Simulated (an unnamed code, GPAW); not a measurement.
# Al2S2 under honeycomb GeS, AB in an electric field

How does Al2S2 under honeycomb GeS, AB screen a perpendicular field?

Calculated with GPAW 26.7.0 and the unnamed code; unnamed-code plane waves; layer without images along its normal, relaxation of atoms and in-plane cell, with D3(BJ) dispersion, in the first sound run; inputs show where later runs differ.

## (1) The structure

The cell holds 6 atoms: 3 S, 2 Al and 1 Ge. Cell: a = 3.531 Å, b = 3.531 Å, c = 24.770 Å, α = 90.0°, β = 90.0°, γ = 120.0°. Regions: layer 1: Al2S2, 4 atoms (2 S and 2 Al); layer 2: honeycomb GeS, 2 atoms (1 S and 1 Ge). Vacuum lies along c.

## (2) Relaxing the atoms

Forces are removed first; all later runs use this geometry.

Input file input.yaml:

```yaml
crystal:
  lattice:
    - [3.5312, 0.0, 0.0]
    - [-1.7656, 3.0581089058, 0.0]
    - [0.0, 0.0, 24.7700613851]
  atoms:
    - { symbol: S, position: [0.3333333333, 0.6666666667, 0.3229705359] }
    - { symbol: Al, position: [0.0, 0.0, 0.3631412354] }
    - { symbol: Al, position: [0.0, 0.0, 0.4608398225] }
    - { symbol: S, position: [0.3333333333, 0.6666666667, 0.501010522] }
    - { symbol: S, position: [0.0, 0.0, 0.622124473] }
    - { symbol: Ge, position: [0.6666666667, 0.3333333333, 0.6770294641] }
  periodic: [true, true, false]
kpoints:
  mp_grid: { grid: [9, 9, 1] }
hamiltonian:
  xc: pbe
  dispersion: d3bj
scf:
  occupations: { method: fermi_dirac, width: 0.05 }
relax:
  f_tol: 0.01
  max_steps: 90
  cell: {}
```

Run with:

```
> dft run input.yaml --threads 4 --pin off --max-ram 8192MiB --backend cpu --events-out ev --progress --plain --runs-dir out
```

Numbers of over 12 decimals in the logs are rounded to 6 here.

Log:

```text
Warning: crystal.periodic: the lattice vector that does not repeat stood 0.000° off the slab's normal, 24.770 Å along it as the deck builds it. The run solves the slab on a vector along the normal, 41.340 Å long, with every atom where it was (on the deck's vector they left 16.00 Å outside them, and the widest stretch free of ions among them is 3.00 Å). A fractional position that the run reports is one of the run's ce [...]
crystal.periodic: the lattice vector that does not repeat stood 0.000° off the slab's normal, 24.770 Å along it as the deck builds it. The run solves the slab on a vector along the normal, 41.340 Å long, with every atom where it was (on the deck's vector they left 16.00 Å outside them, and the widest stretch free of ions among them is 3.00 Å). A fractional position that the run reports is one of the run's cell, which [...]
Engine: dft, x86_64-unknown-linux-gnu
Pseudopotentials: kind: paw
Pseudopotential: S, paw, valence charge 6, recommended cutoff 420 eV (normal), S.paw
Pseudopotential: Al, paw, valence charge 3, recommended cutoff 420 eV (normal), Al.paw
Pseudopotential: Ge, paw, valence charge 14, recommended cutoff 420 eV (normal), Ge.paw
Functional definition: PBE
  parameter kappa = 0.804
  parameter beta = 0.066725
  exchange = pbe_x(kappa = kappa, mu = beta*pi^2/3)
  correlation = pbe_c(beta = beta)
Crystal: 6 atoms, lattice volume = 446.423 Å³
Basis set: ecut = 420 eV, 8641 PW (Γ), exchange–correlation on 48×48×576 points (8 copies of the dense FFT grid, shifted against one another)
Bands: 25, of which v1, the nominal top of the filled ones, is band 19 counted from 1 (18 counted from 0)
Symmetry: 6 space group operations
Space group: P3m1 (ITA 156), of the structure as read, at distance tolerance 7.6e-5 Å
k-points: 12 of 81 (time reversal used)
Non-local potential: S, projectors of the file, l = 0: 2, l = 1: 2, l = 2: 2
Non-local potential: Al, projectors of the file, l = 0: 2, l = 1: 2, l = 2: 1
Non-local potential: Ge, projectors of the file, l = 0: 2, l = 1: 2, l = 2: 3, l = 3: 1
PAW form: soft (Blöchl's): semilocal exchange-correlation on the pseudo side does not see the compensation charge
PAW one-centre angular grid: S, 110 points (default); XC on 64 Gauss nodes
PAW one-centre angular grid: Al, 110 points (default); XC on 64 Gauss nodes
PAW one-centre angular grid: Ge, 590 points (default); XC on 64 Gauss nodes
Initial density: superposition of atomic densities (neutral atoms: chi_scale 0, normalization atom), corrected by the library's trained network
Initial wavefunctions: pseudopotential atomic-orbital guess
Functional: x = pbe(κ = 0.804, μ = 0.219515), c = pbe(β = 0.066725)
SCF iter   1: F=—  HF=-8081.314061 eV  |F-HF|=—  |Δ(HF+E_count)|=         —  Δρ=1.55e-3  dr2=4.81e-2  ethr=1.77e-3  ⟨swp⟩=13.2  Hψ=2387  notcnv=0
preconditioner: auto → Resta (q_TF=auto, 1.810 Å⁻¹)  ε∞=2.0  [insulator: Δε(μ)=1.561 eV  Ē_g=9.268 eV  σ=0.050 eV  W_gap=1.00  n_scr=22 (ndim 8)  ℏωp=9.3 eV  f_vac=0.688  D(μ)=0.00/eV (n_scr^D=0)  ε∞_Penn≈2.0  vacuum switching on, ρ_ref=6.2e-3 e/Å³]
SCF iter   2: F=—  HF=-8081.304671 eV  |F-HF|=—  |Δ(HF+E_count)|=   9.39e-3  Δρ=7.61e-4  dr2=9.47e-3  ethr=1.27e-4  ⟨swp⟩=4.4  Hψ=729  notcnv=0  defer=14
SCF iter   3: F=—  HF=-8081.303974 eV  |F-HF|=—  |Δ(HF+E_count)|=   6.96e-4  Δρ=4.15e-4  dr2=2.62e-3  ethr=2.49e-5  ⟨swp⟩=2.4  Hψ=463  notcnv=0  defer=14
SCF iter   4: F=—  HF=-8081.304004 eV  |F-HF|=—  |Δ(HF+E_count)|=   2.94e-5  Δρ=2.11e-4  dr2=4.26e-4  ethr=6.89e-6  ⟨swp⟩=2.1  Hψ=377  notcnv=0  defer=14
SCF iter   5: F=—  HF=-8081.304161 eV  |F-HF|=—  |Δ(HF+E_count)|=   1.58e-4  Δρ=9.91e-5  dr2=5.51e-5  ethr=1.12e-6  ⟨swp⟩=2.8  Hψ=527  notcnv=0  defer=14
SCF iter   6: F=—  HF=-8081.304149 eV  |F-HF|=—  |Δ(HF+E_count)|=   1.28e-5  Δρ=3.83e-5  dr2=2.46e-5  ethr=1.45e-7  ⟨swp⟩=2.8  Hψ=506  notcnv=0  defer=14
SCF iter   7: F=—  HF=-8081.304153 eV  |F-HF|=—  |Δ(HF+E_count)|=   4.19e-6  Δρ=1.25e-5  dr2=6.73e-7  ethr=6.48e-8  ⟨swp⟩=2.6  Hψ=405  notcnv=0  defer=14
SCF iter   8: F=-8081.304154 eV  HF=-8081.304154 eV  |F-HF|=2.15e-7  |Δ(HF+E_count)|=   1.00e-6  Δρ=4.26e-6  dr2=6.26e-8  ethr=2.63e-10  ⟨swp⟩=4.5  Hψ=1619  notcnv=0
SCF 1 converged in 8 iterations: F = -8081.304154 eV  dr2 = 6.26e-8
  greatest PAW one-centre occupation: 0.998 electrons in one spin orbital (limit 2), on the Ge atom at site 5 (counted from 0), in its partial waves of l = 2
relax step   1: F+E_penalty+E_count = -8081.30415403 eV  Δ(F+E_penalty+E_count) = +0.000e0 eV  max|allowed force component| = 8.701e-1 eV/Å  Δτ_max = 0.0000 Å  P = +1.968 N/m  Ω = 446.423 Å³  fix = [c, alpha, beta]  reactions: c +0.000 N/m  (8 SCF iters, dr2 threshold 1.00e-7 eV, accepted)
Crystal: 6 atoms, lattice volume = 442.793 Å³
Basis set: ecut = 420 eV, 8593 PW (Γ), exchange–correlation on 48×48×576 points (8 copies of the dense FFT grid, shifted against one another)
Initial density: handed on by an earlier stage of this run
Initial wavefunctions: those handed on with the density
iter 1 solved again at ethr=4.17e-4 eV; its pass at ethr=3.10e-3 eV (dr2=1.59e-1 eV) is discarded
SCF iter   1: F=—  HF=-8081.494604 eV  |F-HF|=—  |Δ(HF+E_count)|=         —  Δρ=4.52e-3  dr2=1.56e-1  ethr=4.17e-4  ⟨swp⟩=2.0  Hψ=2432  notcnv=0
preconditioner: auto → Resta (q_TF=auto, 1.812 Å⁻¹)  ε∞=2.0  [insulator: Δε(μ)=1.792 eV  Ē_g=9.212 eV  σ=0.050 eV  W_gap=1.00  n_scr=22 (ndim 8)  ℏωp=9.3 eV  f_vac=0.680  D(μ)=0.00/eV (n_scr^D=0)  ε∞_Penn≈2.0  vacuum switching on, ρ_ref=6.2e-3 e/Å³]
SCF iter   2: F=—  HF=-8081.472310 eV  |F-HF|=—  |Δ(HF+E_count)|=   2.23e-2  Δρ=2.05e-3  dr2=3.14e-2  ethr=4.12e-4  ⟨swp⟩=3.8  Hψ=642  notcnv=0  defer=2
SCF iter   3: F=—  HF=-8081.468867 eV  |F-HF|=—  |Δ(HF+E_count)|=   3.44e-3  Δρ=1.30e-3  dr2=7.90e-3  ethr=8.26e-5  ⟨swp⟩=2.3  Hψ=558  notcnv=0  defer=11
SCF iter   4: F=—  HF=-8081.470326 eV  |F-HF|=—  |Δ(HF+E_count)|=   1.46e-3  Δρ=7.54e-4  dr2=1.11e-2  ethr=2.08e-5  ⟨swp⟩=2.2  Hψ=510  notcnv=0  defer=11
SCF iter   5: F=—  HF=-8081.468919 eV  |F-HF|=—  |Δ(HF+E_count)|=   1.41e-3  Δρ=2.02e-4  dr2=3.53e-4  ethr=2.08e-5  ⟨swp⟩=2.0  Hψ=346  notcnv=0  defer=11
SCF iter   6: F=—  HF=-8081.468858 eV  |F-HF|=—  |Δ(HF+E_count)|=   6.12e-5  Δρ=8.19e-5  dr2=2.61e-4  ethr=9.28e-7  ⟨swp⟩=3.2  Hψ=544  notcnv=0  defer=10
SCF iter   7: F=—  HF=-8081.468827 eV  |F-HF|=—  |Δ(HF+E_count)|=   3.06e-5  Δρ=3.27e-5  dr2=9.79e-6  ethr=6.87e-7  ⟨swp⟩=2.2  Hψ=364  notcnv=0  defer=10
SCF iter   8: F=-8081.468825 eV  HF=-8081.468825 eV  |F-HF|=7.51e-10  |Δ(HF+E_count)|=   2.18e-6  Δρ=7.45e-6  dr2=3.59e-7  ethr=1.58e-9  ⟨swp⟩=5.4  Hψ=1679  notcnv=0
[...]
SCF iter   2: F=—  HF=-8081.472323 eV  |F-HF|=—  |Δ(HF+E_count)|=   4.68e-3  Δρ=2.67e-3  dr2=2.58e-2  ethr=2.33e-4  ⟨swp⟩=3.5  Hψ=520  notcnv=0
SCF iter   3: F=—  HF=-8081.473795 eV  |F-HF|=—  |Δ(HF+E_count)|=   1.47e-3  Δρ=1.42e-3  dr2=1.65e-2  ethr=6.80e-5  ⟨swp⟩=3.9  Hψ=549  notcnv=0  defer=1
SCF iter   4: F=—  HF=-8081.472585 eV  |F-HF|=—  |Δ(HF+E_count)|=   1.21e-3  Δρ=1.86e-4  dr2=4.75e-4  ethr=4.33e-5  ⟨swp⟩=2.1  Hψ=475  notcnv=0  defer=6
SCF iter   5: F=—  HF=-8081.472398 eV  |F-HF|=—  |Δ(HF+E_count)|=   1.87e-4  Δρ=1.02e-4  dr2=1.28e-4  ethr=1.25e-6  ⟨swp⟩=3.5  Hψ=645  notcnv=0  defer=7
SCF iter   6: F=—  HF=-8081.472390 eV  |F-HF|=—  |Δ(HF+E_count)|=   7.71e-6  Δρ=4.49e-5  dr2=2.95e-5  ethr=3.38e-7  ⟨swp⟩=2.2  Hψ=425  notcnv=0  defer=7
SCF iter   7: F=—  HF=-8081.472391 eV  |F-HF|=—  |Δ(HF+E_count)|=   1.28e-6  Δρ=2.54e-5  dr2=9.17e-6  ethr=7.75e-8  ⟨swp⟩=2.7  Hψ=492  notcnv=0  defer=7
SCF iter   8: F=—  HF=-8081.472391 eV  |F-HF|=—  |Δ(HF+E_count)|=   6.04e-7  Δρ=9.08e-6  dr2=6.38e-7  ethr=2.41e-8  ⟨swp⟩=2.7  Hψ=465  notcnv=0  defer=7
SCF iter   9: F=-8081.472391 eV  HF=-8081.472391 eV  |F-HF|=1.10e-8  |Δ(HF+E_count)|=   2.78e-7  Δρ=2.41e-6  dr2=5.08e-8  ethr=1.58e-9  ⟨swp⟩=5.8  Hψ=1199  notcnv=0
SCF 3 converged in 9 iterations: F = -8081.472391 eV  dr2 = 5.08e-8
relax step   3: F+E_penalty+E_count = -8081.47239080 eV  Δ(F+E_penalty+E_count) = -3.566e-3 eV  max|allowed force component| = 7.151e-2 eV/Å  Δτ_max = 0.1947 Å  P = +0.080 N/m  Ω = 443.767 Å³  energy of the carried Pulay correction = +1.008e-4 eV  fix = [c, alpha, beta]  reactions: c +0.000 N/m  (9 SCF iters, dr2 threshold 6.00e-7 eV, accepted)
[...]
relax step   4: F+E_penalty+E_count = -8081.47398172 eV  Δ(F+E_penalty+E_count) = -1.591e-3 eV  max|allowed force component| = 1.514e-1 eV/Å  Δτ_max = 0.0672 Å  P = -0.123 N/m  Ω = 443.488 Å³  energy of the carried Pulay correction = +1.114e-4 eV  fix = [c, alpha, beta]  reactions: c -0.000 N/m  (7 SCF iters, dr2 threshold 3.20e-7 eV, accepted)
[...]
relax step   5: F+E_penalty+E_count = -8081.47526698 eV  Δ(F+E_penalty+E_count) = -1.285e-3 eV  max|allowed force component| = 2.221e-2 eV/Å  Δτ_max = 0.0329 Å  P = -0.006 N/m  Ω = 443.863 Å³  energy of the carried Pulay correction = +9.714e-5 eV  fix = [c, alpha, beta]  reactions: c -0.000 N/m  (7 SCF iters, dr2 threshold 6.00e-7 eV, accepted)
[...]
relax step   6: F+E_penalty+E_count = -8081.47529662 eV  Δ(F+E_penalty+E_count) = -2.964e-5 eV  max|allowed force component| = 4.955e-4 eV/Å  Δτ_max = 0.0069 Å  P = +0.003 N/m  Ω = 443.931 Å³  energy of the carried Pulay correction = +9.456e-5 eV  fix = [c, alpha, beta]  reactions: c +0.000 N/m  (6 SCF iters, dr2 threshold 3.08e-8 eV, accepted)
Initial wavefunctions: pseudopotential atomic-orbital guess (no wavefunctions were taken with the density)
iter 1 solved again at ethr=8.19e-7 eV; its pass at ethr=3.10e-3 eV (dr2=3.11e-4 eV) is discarded
SCF iter   1: F=—  HF=-8081.475140 eV  |F-HF|=—  |Δ(HF+E_count)|=         —  Δρ=3.50e-6  dr2=4.59e-8  ethr=8.19e-7  ⟨swp⟩=4.4  Hψ=3341  notcnv=0
eigensolver tolerance schedule: the retry pair's looser diagonalisation over-reported the residual by 6790.09 of it (diagonalisation noise at an unbounded share of the residual, at the tolerance the schedule requests for it); recorded, not acted on — ethr = c·dr2/N_el stays at c = 1.0e-1
preconditioner: auto → Resta (q_TF=auto, 1.811 Å⁻¹)  ε∞=2.0  [insulator: Δε(μ)=1.894 eV  Ē_g=9.137 eV  σ=0.050 eV  W_gap=1.00  n_scr=22 (ndim 8)  ℏωp=9.3 eV  f_vac=0.677  D(μ)=0.00/eV (n_scr^D=0)  ε∞_Penn≈2.0  vacuum switching on, ρ_ref=6.1e-3 e/Å³]
SCF iter   2: F=—  HF=-8081.475204 eV  |F-HF|=—  |Δ(HF+E_count)|=   6.39e-5  Δρ=1.89e-6  dr2=3.02e-8  ethr=1.21e-10  ⟨swp⟩=5.3  Hψ=1080  notcnv=0
SCF iter   3: F=—  HF=-8081.475204 eV  |F-HF|=—  |Δ(HF+E_count)|=   1.34e-9  Δρ=1.13e-6  dr2=6.38e-9  ethr=7.96e-11  ⟨swp⟩=2.2  Hψ=364  notcnv=0
SCF iter   4: F=—  HF=-8081.475204 eV  |F-HF|=—  |Δ(HF+E_count)|=   3.60e-9  Δρ=6.82e-7  dr2=2.99e-9  ethr=1.68e-11  ⟨swp⟩=3.2  Hψ=571  notcnv=0
SCF iter   5: F=—  HF=-8081.475204 eV  |F-HF|=—  |Δ(HF+E_count)|=   2.25e-9  Δρ=2.17e-7  dr2=9.05e-10  ethr=7.87e-12  ⟨swp⟩=2.6  Hψ=520  notcnv=0
SCF iter   6: F=—  HF=-8081.475204 eV  |F-HF|=—  |Δ(HF+E_count)|=  1.63e-10  Δρ=7.26e-8  dr2=5.68e-11  ethr=2.38e-12  ⟨swp⟩=2.8  Hψ=456  notcnv=0
SCF iter   7: F=—  HF=-8081.475204 eV  |F-HF|=—  |Δ(HF+E_count)|=  1.09e-11  Δρ=4.43e-8  dr2=1.77e-11  ethr=1.00e-12  ⟨swp⟩=8.4  Hψ=1666  notcnv=0
SCF iter   8: F=-8081.475204 eV  HF=-8081.475204 eV  |F-HF|=3.64e-11  |Δ(HF+E_count)|=  4.82e-11  Δρ=1.66e-8  dr2=1.78e-12  ethr=1.00e-12  ⟨swp⟩=7.1  Hψ=1328  notcnv=0
SCF 7 converged in 8 iterations: F = -8081.475204 eV  dr2 = 1.78e-12
relax step   7: F+E_penalty+E_count = -8081.47520362 eV  Δ(F+E_penalty+E_count) = +9.299e-5 eV  max|allowed force component| = 5.229e-4 eV/Å  Δτ_max = 0.0000 Å  P = +0.002 N/m  Ω = 443.931 Å³  fix = [c, alpha, beta]  reactions: c +0.000 N/m  stress off target by 1.74e-3 N/m on what of the cell is left free  SCF on the basis re-selected at this cell (its energy is not comparable with the rows above)  (8 SCF iters)
basis re-selected at this cell: Δ(F+E_penalty+E_count) = +9.299e-5 eV, ΔP = -0.002 N/m vs the last step (what re-selecting the basis moved, of the pressure what is left beyond the Pulay correction that the steps carried, after the strain that the cell walked since its last selection, with what the two solves' SCF thresholds leave and, on support functions, any second-order correction that the steps lacked; it is no m [...]
SCF converged after 8 iterations
Free energy (F): -8081.475204 eV
Harris-Foulkes:  -8081.475204 eV  (|F-HF|=3.64e-11)
Internal energy: -8081.475204 eV  (E = F + TS)
E sigma→0 (E₀):  -8081.475204 eV
Fermi energy:    -4.759806 eV
--- Per-component energies (eV) ---
  E_band       = -601.339640
  E_kinetic    = 476.045763
  E_local      = -79821.275863  (includes V_loc(G=0)·N_el)
  E_nonlocal   = 521.638086
  E_hartree    = 39466.754763
  E_xc         = -445.618568
  E_vxc        = -383.446901  (∫ρ·V_xc dr)
  E_paw        = -4751.683024  (= ΣΔE_a)
  E_vpaw       = -327.810708  (= ΣTr[D̂ρ^β])
  E_aug_tail   = 0.000305  (compensation charges beyond the density's cutoff)
  E_ewald      = 36474.079099
  E_disp       = -1.415764  (pairwise vdW)
  E_smearing   = -0.000000  (= −TS)
  E_closure    = -0.000000  (closes the sum)
  Σ components = -8081.475204   (vs F -8081.475204, Δ=0.00e0)
--- Forces (eV/Å), atoms counted from 1 ---
  atom   1  S     -0.00000000    -0.00000000    -0.00033109
  atom   2  Al     0.00000000     0.00000000     0.00052312
  atom   3  Al     0.00000000     0.00000000    -0.00002985
  atom   4  S     -0.00000000    -0.00000000    -0.00023834
  atom   5  S     -0.00000000    -0.00000000     0.00004808
  atom   6  Ge     0.00000000     0.00000000     0.00002928
  max |Σ_I F_I| component: 1.19e-6 eV/Å
--- 2D stress c σ (N/m, compression-positive) ---
        0.001737       0.000000      -0.000000
        0.000000       0.001737       0.000000
       -0.000000       0.000000       0.000000
  P = ½ c Tr σ = 0.0017 N/m
--- Relaxed structure (6 steps of the walk, 6 accepted, 1 SCFs on fresh bases) ---
  F+E_penalty+E_count = -8081.47520362 eV   max|allowed force component| = 5.229e-4 eV/Å   (the final SCF, on the basis selected at the relaxed cell)
  cell:  # Å, volume = 443.9313 Å³
    - [3.521329, -7.305638240613244e-19, 0]
    - [-1.760665, 3.049561, 0]
    - [0, 0, 41.340123]
  atoms:
    - { symbol: S, position: [0.333333, 0.666667, 0.187169] }
    - { symbol: Al, position: [-8.635067969261896e-17, 2.004569350008668e-17, 0.213491] }
    - { symbol: Al, position: [-8.635067969261896e-17, 2.0045693500086683e-17, 0.275841] }
    - { symbol: S, position: [0.333333, 0.666667, 0.302082] }
    - { symbol: S, position: [-8.635067969261894e-17, 2.00456935000867e-17, 0.377390] }
    - { symbol: Ge, position: [0.666667, 0.333333, 0.409872] }
```

It took 14 s on 4 threads of Intel Xeon 6975P-C (Granite Rapids), shared host; peak memory 0.75 GiB; 47 s of CPU time.

Step by step:

| step | energy less that of the first step (eV) | largest force component (eV/Å) | volume (Å³) |
| --- | --- | --- | --- |
| 1 | 0.0000 | 0.8701 | 446.42 |
| 2 | -0.1647 | 0.1331 | 442.79 |
| 3 | -0.1682 | 0.0715 | 443.77 |
| 4 | -0.1698 | 0.1514 | 443.49 |
| 5 | -0.1711 | 0.0222 | 443.86 |
| 6 | -0.1711 | 0.0005 | 443.93 |
| 7* | -0.1710 | 0.0005 | 443.93 |

Relaxation steps marked * repeat the geometry before them on a plane-wave basis chosen anew for their cell, so energy and pressure can jump there.

Forces are held to the 6 operations that the run works with; a distortion that breaks them can't arise in this run.

| cell as run | before | after | change |
| --- | --- | --- | --- |
| a (Å) | 3.531 | 3.521 | -0.3 % |
| b (Å) | 3.531 | 3.521 | -0.3 % |

The atoms that moved most (Å, along periodic axes as changes of fractional coordinates times the final cell, across vacuum about the mean position):

| atom | dx | dy | dz | length |
| --- | --- | --- | --- | --- |
| S1 | 0.000 | 0.000 | -0.262 | 0.262 |
| S5 | 0.000 | 0.000 | 0.191 | 0.191 |
| Ge6 | 0.000 | 0.000 | 0.174 | 0.174 |
| Al2 | 0.000 | 0.000 | -0.169 | 0.169 |
| S4 | 0.000 | 0.000 | 0.078 | 0.078 |
| Al3 | 0.000 | 0.000 | -0.012 | 0.012 |

Final coordinates:

```cif
data_structure
_symmetry_space_group_name_H-M 'P 1'
_symmetry_Int_Tables_number 1
_cell_length_a 3.5213
_cell_length_b 3.5213
_cell_length_c 41.3401
_cell_angle_alpha 90.000
_cell_angle_beta 90.000
_cell_angle_gamma 120.000
_cell_volume 443.93
loop_
_atom_site_label
_atom_site_type_symbol
_atom_site_fract_x
_atom_site_fract_y
_atom_site_fract_z
_atom_site_occupancy
S1 S 0.33333 0.66667 0.18717 1
Al2 Al 0.00000 0.00000 0.21349 1
Al3 Al 0.00000 0.00000 0.27584 1
S4 S 0.33333 0.66667 0.30208 1
S5 S 0.00000 0.00000 0.37739 1
Ge6 Ge 0.66667 0.33333 0.40987 1
```

Numbers from this step:

```yaml
free_energy: -8081.4752 eV
gap_by_band_count: 1.894 eV
symmetry_operations: 6
```

The relaxation lowered the energy of the cell by 0.171 eV.

[end of part 1 of 3]

[Logs are printed without paths, hosts, clocks, repeated set-up lines and the standing remarks that a program may print on its own settings, such as how far it seeks lower states.]

[Hosts, paths, dates, database ids (printed as entryN), source tags and the programs' standing remarks are cut or masked in the printed files.]
